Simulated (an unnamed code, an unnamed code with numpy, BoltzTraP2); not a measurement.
# Band extrema and thermoelectric coefficients of Sr2TeSe (invented, alpha-NaFeO2 type), part 2 of 3

How do electrons and holes move in Sr2TeSe (invented, alpha-NaFeO2 type)? Find the band edges, their curvature and the transport coefficients against doping.

unnamed code; DFT PBE, scalar-relativistic, plane waves, PAW.

So far, gap on the ground-state mesh (eV): step 2 (a first look on a coarse mesh) 2.00; step 3 (relaxing cell and atoms) 1.85; step 4 (relaxing cell and atoms, k-mesh 9×9×9, smearing width 0.02 eV) 1.86. The relaxed cell has a = 4.594, c = 22.605 Å (conventional setting).

## 6. Bands over the whole zone

Transport needs the bands over the whole zone. They are solved at fixed density on 18×18×18 points, with empty bands.

input.yaml

```yaml
crystal:
  lattice:
    - [2.2970300085, 1.3261908938, 7.5351103158]
    - [-2.2970300085, 1.3261908938, 7.5351103158]
    - [0.0, -2.6523817875, 7.5351103158]
  atoms:
    - { symbol: Se, position: [1.0, 0.0, 0.0] }
    - { symbol: Te, position: [0.5, 0.5, 0.5] }
    - { symbol: Sr, position: [0.2550048607, 0.2550048607, 0.2550048607] }
    - { symbol: Sr, position: [0.7449951393, 0.7449951393, 0.7449951393] }
kpoints:
  mp_grid: { grid: [9, 9, 9] }
  band_path:
    path:
      - [[0.0, 0.0, 0.0], [0.5, 0.5, 0.5], [0.81268231, 0.18731769, 0.5]]
      - [[0.5, -0.18731769, 0.18731769], [0.5, 0.0, 0.0], [0.0, 0.0, 0.0], [0.34365885, -0.34365885, 0.0]]
      - [[0.65634115, 0.0, 0.34365885], [0.5, 0.0, 0.5], [0.0, 0.0, 0.0]]
    npoints: 8
hamiltonian:
  xc: pbe
scf:
  occupations: { method: gaussian, width: 0.01 }
  n_extra_bands: 10
output:
  eigenvalues: true
  boltztrap: { nscf_kmesh: [18, 18, 18] }
checkpoint:
  read: start.run
  write: ck
  compress: false
  write_wavefunctions: false
  write_every: 100000
```

Command:

```bash
dft run input.yaml --threads 2 --pin off --max-ram 5120MiB --backend cpu --events-out ev --progress --plain --runs-dir out
```

Numbers of over 12 decimals in the logs are rounded to 6 here.

Log:

```text
Warning: checkpoint.read: basis.xc_grid differs: saved 2, current 1 (points along each axis for each point of the dense box; where the key is left out runs that use forces, runs that use the stress, dielectric runs by a finite field, finite-displacement phonons, runs of phonons.displacement_patterns under a GGA or a meta-GGA, phonons by method: dfpt, dielectric runs by the response, runs on support functions, runs on [...]
[...]
Crystal: 4 atoms, lattice volume = 137.725 Å³
Basis set: ecut = 420 eV, 2713 PW (Γ), FFT grids on a1−a3, a2−a3, a3
Bands: 36, of which v1, the nominal top of the filled ones, is band 26 counted from 1 (25 counted from 0)
Symmetry: 12 space group operations
[...]
k-points: 85 of 729
[...]
SCF iter   3: F=-19545.063204 eV  HF=-19545.063204 eV  |F-HF|=1.02e-10  |Δ(HF+E_count)|=  1.46e-10  Δρ=4.23e-7  dr2=1.69e-10  ethr=1.11e-12  ⟨swp⟩=1.1  Hψ=8885  notcnv=0
SCF 1 converged in 3 iterations: F = -19545.063204 eV  dr2 = 1.69e-10
[...]
NSCF: frozen V_eff on 59 k-points
[...]
SCF converged after 3 iterations
Free energy (F): -19545.063204 eV
[...]
Internal energy: -19545.063204 eV  (E = F + TS)
E sigma→0 (E₀):  -19545.063204 eV
Fermi energy:    7.540639 eV
[...]
--- Band table (eV; the first three rows and the last of 85) ---
  k-point 0: bands = [... 22 lower, 5.2583, 6.4092, 6.6115, 6.6115, 9.1121, 10.0857, 10.0916, 10.0916, ... 6 higher]
  k-point 1: bands = [... 22 lower, 5.2635, 6.0833, 6.2990, 6.4991, 9.4972, 9.9599, 10.3528, 10.3711, ... 6 higher]
  k-point 2: bands = [... 22 lower, 5.2717, 5.3781, 5.9896, 6.2632, 9.6846, 10.1011, 10.7667, 10.9583, ... 6 higher]
  k-point 84: bands = [... 22 lower, 5.3985, 5.5553, 6.1024, 6.2470, 9.7393, 10.0692, 10.7268, 10.7415, ... 6 higher]
```

It took 17 s on 2 threads of AMD EPYC 9R45, shared host; peak memory 1.4 GiB.

The electronic bands at the labelled points (eV, zero at the Fermi level of the run; v1 is the highest filled band, c1 the lowest empty one):

```csv
point,v4,v3,v2,v1,c1,c2,c3,c4
Γ,-2.28,-1.13,-0.93,-0.93,1.57,2.54,2.55,2.55
halfway,-2.21,-1.76,-1.09,-1.09,2.11,2.58,2.76,2.76
T,-2.11,-2.11,-1.27,-1.27,2.33,2.50,3.18,3.18
halfway,-2.27,-1.84,-1.83,-1.60,1.95,2.16,3.19,3.76
H2,-2.61,-2.38,-2.13,-2.02,2.48,2.72,3.86,3.98
jump to H0,-2.61,-2.38,-2.13,-2.02,2.48,2.72,3.86,3.98
halfway,-2.44,-2.44,-2.17,-1.99,2.62,3.00,3.56,3.73
L,-2.45,-2.27,-2.22,-1.62,2.00,2.27,4.29,4.54
halfway,-2.29,-2.27,-1.64,-1.34,2.09,2.70,3.15,3.57
Γ,-2.28,-1.13,-0.93,-0.93,1.57,2.54,2.55,2.55
halfway,-2.37,-2.36,-1.82,-1.59,2.74,2.83,3.16,3.32
S0,-2.63,-2.38,-2.17,-2.03,2.48,3.13,3.31,4.21
jump to S2,-2.63,-2.38,-2.17,-2.03,2.48,3.13,3.31,4.21
halfway,-2.50,-2.15,-1.99,-1.85,1.41,3.11,3.95,3.99
F,-2.32,-2.18,-1.74,-1.55,0.90,3.02,3.44,4.18
halfway,-2.25,-2.21,-1.72,-1.43,2.04,2.50,3.31,3.33
Γ,-2.28,-1.13,-0.93,-0.93,1.57,2.54,2.55,2.55
```

On this path the gap is indirect, 1.83 eV, with the valence top at Γ and the conduction bottom at F. The least direct gap is 2.45 eV.

## 7. Curvature at the band edges

The curvature is taken from levels at small steps around each extremum, in 13 directions and at two step lengths.

input.yaml, the sections that differ from step 6:

```yaml
kpoints:
  mp_grid: { grid: [9, 9, 9] }
output:
  eigenvalues: true
  eigenstates:
    kpoints:
      - [0.0, -0.5, -0.5]
      - [0.002924669, -0.502924669, -0.5]
      - [0.001688559, -0.498311441, -0.503377117]
      - [0.009594, -0.490406, -0.490406]
      - [0.003262045, -0.500874062, -0.502387983]
      - [0.000874062, -0.503262045, -0.497612017]
      - [0.008852036, -0.495284071, -0.493216017]
      - [-0.004715929, -0.508852036, -0.506783983]
      [... 151 more points cut here ...]
# crystal, hamiltonian, scf, checkpoint: as in step 6
```

Log:

```text
[...]
Crystal: 4 atoms, lattice volume = 137.725 Å³
Basis set: ecut = 420 eV, 2713 PW (Γ), FFT grids on a1−a3, a2−a3, a3
Bands: 36, of which v1, the nominal top of the filled ones, is band 26 counted from 1 (25 counted from 0)
Symmetry: 12 space group operations
[...]
k-points: 85 of 729
[...]
SCF iter   3: F=-19545.063204 eV  HF=-19545.063204 eV  |F-HF|=1.02e-10  |Δ(HF+E_count)|=  1.46e-10  Δρ=4.23e-7  dr2=1.69e-10  ethr=1.11e-12  ⟨swp⟩=1.1  Hψ=8885  notcnv=0
SCF 1 converged in 3 iterations: F = -19545.063204 eV  dr2 = 1.69e-10
[...]
SCF converged after 3 iterations
Free energy (F): -19545.063204 eV
[...]
Internal energy: -19545.063204 eV  (E = F + TS)
E sigma→0 (E₀):  -19545.063204 eV
Fermi energy:    7.540639 eV
[...]
--- Band table (eV; the first three rows and the last of 85) ---
  k-point 0: bands = [... 22 lower, 5.2583, 6.4092, 6.6115, 6.6115, 9.1121, 10.0857, 10.0916, 10.0916, ... 6 higher]
  k-point 1: bands = [... 22 lower, 5.2635, 6.0833, 6.2990, 6.4991, 9.4972, 9.9599, 10.3528, 10.3711, ... 6 higher]
  k-point 2: bands = [... 22 lower, 5.2717, 5.3781, 5.9896, 6.2632, 9.6846, 10.1011, 10.7667, 10.9583, ... 6 higher]
  k-point 84: bands = [... 22 lower, 5.3985, 5.5553, 6.1024, 6.2470, 9.7393, 10.0692, 10.7268, 10.7415, ... 6 higher]
```

Elapsed: 6.8 s, on 2 threads; peak memory 0.7 GiB.

This step gave:

* gap: 1.825 eV
* least direct gap at the extrema: 2.450 eV

Principal masses from central differences at 0.008 and 0.03 1/Å; none where several bands meet, where no mass tensor could be fitted or where the gap at the point is too small for a parabola. Band extrema:

```csv
band,point,k1,k2,k3,valleys in the zone,degeneracy,E - E_VBM (eV),direct gap there (eV),m1 (m_e),m2 (m_e),m3 (m_e),DOS mass of one valley (m_e),conductivity mass (m_e),non-parabolicity (1/eV)
conduction,F,0,-0.5,-0.5,3,1,1.825,2.45,0.273,0.283,1.3,0.465,0.376,-
conduction,Γ,0,0,0,1,1,2.501,2.501,0.193,0.22,0.22,0.211,0.21,-
valence,Γ,0,0,0,1,2,0,2.501,-,-,-,-,-,-
```

Cartesian directions of the cell. Directional masses, by row:

```csv
band,point,branch from the edge,offset from the edge (eV),m along 100 (m_e),m along 010 (m_e),m along 001 (m_e),m along 110 (m_e),m along 101 (m_e),m along 011 (m_e),m along 111 (m_e)
conduction,F,1,0,0.457,0.315,0.383,0.548,0.79,0.446,1.12
conduction,Γ,1,0,0.22,0.22,0.193,0.22,0.206,0.206,0.21
valence,Γ,1,0,0.889,0.888,0.842,0.889,0.897,0.689,1.07
valence,Γ,2,0,0.19,0.19,0.842,0.19,0.307,0.342,0.244
```

Band alignment, in eV, zero at the valence-band maximum:

```csv
,energy (eV)
conduction F,1.82
conduction Γ,2.50
valence Γ,0.00
valence Γ,0.00
```

The refined gap is 1.825 eV, 34 meV under the value on the ground-state mesh, which misses an extremum. Spin–orbit coupling is left out, and with these heavy atoms it can move the edges and change the masses.

## 8. Boltzmann transport at constant relaxation time

The bands are interpolated by star functions and summed on a fine mesh. With rigid bands and one relaxation time τ, the Seebeck coefficient is free of τ and the conductivities scale with it.

This step: DFT PBE, scalar-relativistic, plane waves, PAW (unnamed code with numpy post-processing).

This step gave:

```
hole density-of-states mass at 300 K     : 1.09 m_e, all valleys
electron density-of-states mass at 300 K : 0.99 m_e, all valleys; rough where light
gap used                                 : 1.825 eV
```

Rigid bands, constant relaxation time; rows that the mesh does not resolve are left out; y agrees with x. Transport, by row, the first 40 of 48 rows:

```csv
T (K),"doping (cm^-3, + holes)",mu - E_VBM (eV),S x (uV/K),S z (uV/K),sigma/tau x (1/(Ω m s)),sigma/tau z (1/(Ω m s)),kappa_e/tau x (W/(m K s)),kappa_e/tau z (W/(m K s)),S² sigma/tau x (W/(m K² s)),S² sigma/tau z (W/(m K² s)),"R_H, B along z (cm³/C)",Lorenz number (1e-8 V²/K²),conductivity mass (m_e),minority/majority carriers,mean S with tau ~ 1/DOS (uV/K)
300,-1.00e21,2.172,-30,-30.5,6.32e19,6.21e19,4.53e14,4.46e14,5.71e10,5.77e10,-0.00545,2.39,0.448,9.40e-39,-16.2
300,-3.00e20,1.983,-65.2,-65.1,2.05e19,2.02e19,1.40e14,1.37e14,8.70e10,8.54e10,-0.0181,2.27,0.415,4.60e-35,-41.9
300,-1.00e20,1.896,-119.8,-120.3,7.11e18,6.96e18,4.49e13,4.39e13,1.02e11,1.01e11,-0.0543,2.1,0.399,4.00e-33,-84.7
300,-3.00e19,1.841,-202.6,-203.7,2.20e18,2.14e18,1.29e13,1.25e13,9.00e10,8.87e10,-0.181,1.95,0.389,1.10e-31,-159.6
300,-1.00e19,1.805,-290.3,-291.7,7.40e17,7.19e17,4.19e12,4.07e12,6.23e10,6.11e10,-0.542,1.89,0.385,1.40e-30,-244.5
300,-3.00e18,1.772,-391.5,-393,2.23e17,2.16e17,1.25e12,1.21e12,3.42e10,3.34e10,-1.81,1.86,0.383,1.70e-29,-344.7
300,-1.00e18,1.742,-485.4,-487,7.44e16,7.21e16,4.14e11,4.02e11,1.75e10,1.71e10,-5.42,1.85,0.383,1.50e-28,-438.4
300,-1.00e17,1.683,-683.5,-685.1,7.45e15,7.22e15,4.13e10,4.01e10,3.48e9,3.39e9,-54.2,1.85,0.382,1.60e-26,-636.3
300,1.00e17,0.1463,704.1,703.1,4.62e15,2.84e15,2.55e10,1.58e10,2.29e9,1.40e9,93.7,1.84,0.7,1.60e-26,645.4
300,1.00e18,0.0865,505.9,505,4.62e16,2.83e16,2.55e11,1.58e11,1.18e10,7.23e9,9.35,1.85,0.7,1.60e-28,447.4
300,3.00e18,0.0576,411.9,411,1.38e17,8.48e16,7.66e11,4.75e11,2.35e10,1.43e10,3.11,1.85,0.702,1.70e-29,353.7
300,1.00e19,0.0244,310.4,309.6,4.58e17,2.81e17,2.56e12,1.59e12,4.42e10,2.69e10,0.925,1.87,0.706,1.40e-30,253.2
300,3.00e19,-0.0096,221.8,221.2,1.36e18,8.28e17,7.74e12,4.81e12,6.67e10,4.06e10,0.302,1.91,0.717,1.30e-31,166.9
300,1.00e20,-0.0584,135.9,136.3,4.30e18,2.62e18,2.61e13,1.63e13,7.93e10,4.86e10,0.0859,2.04,0.754,5.70e-33,86.4
300,3.00e20,-0.1271,77.9,81.2,1.14e19,7.00e18,7.66e13,4.82e13,6.92e10,4.62e10,0.0266,2.25,0.851,1.30e-34,34.3
300,1.00e21,-0.247,47.3,45.4,2.98e19,1.97e19,2.16e14,1.29e14,6.68e10,4.06e10,0.00678,2.36,1.07,3.90e-37,5.9
600,-1.00e21,2.165,-59.5,-60.2,6.25e19,6.15e19,8.54e14,8.44e14,2.21e11,2.23e11,-0.00546,2.28,0.453,6.20e-20,-33.8
600,-3.00e20,1.97,-118.9,-119,2.02e19,1.98e19,2.51e14,2.47e14,2.85e11,2.81e11,-0.0182,2.08,0.422,9.00e-18,-82.9
600,-1.00e20,1.867,-194.2,-194.6,6.92e18,6.79e18,8.09e13,7.92e13,2.61e11,2.57e11,-0.0544,1.95,0.41,2.00e-16,-150.5
600,-3.00e19,1.788,-289.6,-290.2,2.11e18,2.06e18,2.38e13,2.33e13,1.77e11,1.74e11,-0.181,1.88,0.404,3.00e-15,-242
600,-1.00e19,1.726,-381.7,-382.4,7.06e17,6.90e17,7.87e12,7.69e12,1.03e11,1.01e11,-0.544,1.86,0.402,3.00e-14,-332.8
600,-3.00e18,1.662,-484.5,-485.3,2.12e17,2.07e17,2.36e12,2.30e12,4.98e10,4.88e10,-1.81,1.85,0.402,3.50e-13,-435.2
600,-1.00e18,1.605,-579,-579.7,7.07e16,6.92e16,7.84e11,7.66e11,2.37e10,2.32e10,-5.44,1.85,0.401,3.10e-12,-529.4
600,-1.00e17,1.486,-777.3,-778,7.07e15,6.92e15,7.84e10,7.66e10,4.27e9,4.19e9,-54.4,1.85,0.401,3.20e-10,-727.7
600,1.00e17,0.3546,806.8,806.6,3.95e15,2.43e15,4.52e10,2.64e10,2.57e9,1.58e9,86.7,1.88,0.818,3.20e-10,737
600,1.00e18,0.2354,608.5,608.3,3.95e16,2.43e16,4.52e11,2.64e11,1.46e10,8.99e9,8.67,1.88,0.818,3.10e-12,538.7
600,3.00e18,0.1782,514.1,513.9,1.18e17,7.28e16,1.36e12,7.92e11,3.13e10,1.92e10,2.89,1.89,0.819,3.50e-13,444.3
600,1.00e19,0.1148,411.2,411,3.93e17,2.42e17,4.52e12,2.64e12,6.65e10,4.08e10,0.863,1.89,0.822,3.10e-14,341.5
600,3.00e19,0.0548,319,318.8,1.17e18,7.18e17,1.36e13,7.88e12,1.19e11,7.29e10,0.285,1.91,0.831,3.20e-15,249.6
600,1.00e20,-0.018,223.4,223,3.76e18,2.31e18,4.51e13,2.59e13,1.88e11,1.15e11,0.0835,1.97,0.86,2.30e-16,154.4
600,3.00e20,-0.1011,148.9,146.9,1.04e19,6.41e18,1.33e14,7.31e13,2.29e11,1.38e11,0.0264,2.08,0.936,1.60e-17,79.6
600,1.00e21,-0.2282,93.5,77.9,2.85e19,1.74e19,3.94e14,1.93e14,2.49e11,1.05e11,0.00707,2.2,1.14,4.00e-19,23.5
900,-1.00e21,2.154,-87,-87.8,6.15e19,6.07e19,1.20e15,1.19e15,4.65e11,4.67e11,-0.00547,2.17,0.46,1.80e-13,-52.4
900,-3.00e20,1.945,-160.1,-160.4,1.97e19,1.94e19,3.50e14,3.45e14,5.05e11,4.99e11,-0.0182,1.97,0.431,8.80e-12,-117.4
900,-1.00e20,1.823,-243.2,-243.6,6.73e18,6.61e18,1.14e14,1.12e14,3.98e11,3.92e11,-0.0546,1.88,0.421,1.30e-10,-195.8
900,-3.00e19,1.716,-342.4,-342.9,2.04e18,2.00e18,3.38e13,3.33e13,2.39e11,2.35e11,-0.182,1.84,0.417,1.70e-9,-292.7
900,-1.00e19,1.626,-435.7,-436.2,6.81e17,6.68e17,1.12e13,1.10e13,1.29e11,1.27e11,-0.545,1.83,0.416,1.60e-8,-385.3
900,-3.00e18,1.532,-538.9,-539.5,2.05e17,2.01e17,3.37e12,3.31e12,5.94e10,5.84e10,-1.82,1.83,0.416,1.80e-7,-488.3
900,-1.00e18,1.446,-633.5,-634,6.82e16,6.69e16,1.12e12,1.10e12,2.74e10,2.69e10,-5.45,1.83,0.416,1.60e-6,-582.8
900,-1.00e17,1.267,-831.6,-832.2,6.83e15,6.70e15,1.15e11,1.12e11,4.72e9,4.64e9,-54.5,1.87,0.416,1.70e-4,-781
```

Mean of the diagonal. Table of Seebeck coefficient by p-type doping:

```csv
p-type doping (cm^-3),300 K (μV/K),600 K (μV/K),900 K (μV/K)
1.0e17,704,807,873
1.0e18,506,608,675
3.0e18,412,514,581
1.0e19,310,411,478
3.0e19,222,319,384
1.0e20,136,223,285
3.0e20,79,148,202
1.0e21,46.7,88.3,127
```

The density of states has structure finer than the step of the table below, so its rows give means over 0.2 eV, whole bins alone (the curve runs from -1.5 to 3.32 eV). Peaks (eV: height): -1.34: 15.2, -1.22: 10.7, 3.08: 2.69.

The density of states by energy, zero at the valence-band maximum; means over each step:

```csv
energy (eV),density of states (states/eV/cell)
-1.4,9.51
-1.2,8.21
-1.0,6.43
-0.8,4.78
-0.6,3.99
-0.4,2.28
-0.2,0.873
0.0,0.123
0.2,0
0.4,0
0.6,0
0.8,0
1.0,0
1.2,0
1.4,0
1.6,0
1.8,0.0628
2.0,0.409
2.2,0.665
2.4,0.919
2.6,1.20
2.8,1.65
3.0,2.16
3.2,2.32
```

Settings: bands on 18×18×18 points, 3242 star functions (5 a point), sums on 120×120×120; no shift of the gap.

The thermal density-of-states mass of electrons, 0.99 mₑ, agrees with 0.97 mₑ from the curvature and the valley count.

[end of part 2 of 3]

[Launcher and loader lines and one remark on files are left out of these logs.]

[Logs are printed without paths, hosts, clocks, repeated set-up lines and the standing remarks that a program may print on its own settings, such as how far it seeks lower states.]

[Hosts, paths, dates, database ids (printed as entryN), source tags and the programs' standing remarks are cut or masked in the printed files.]
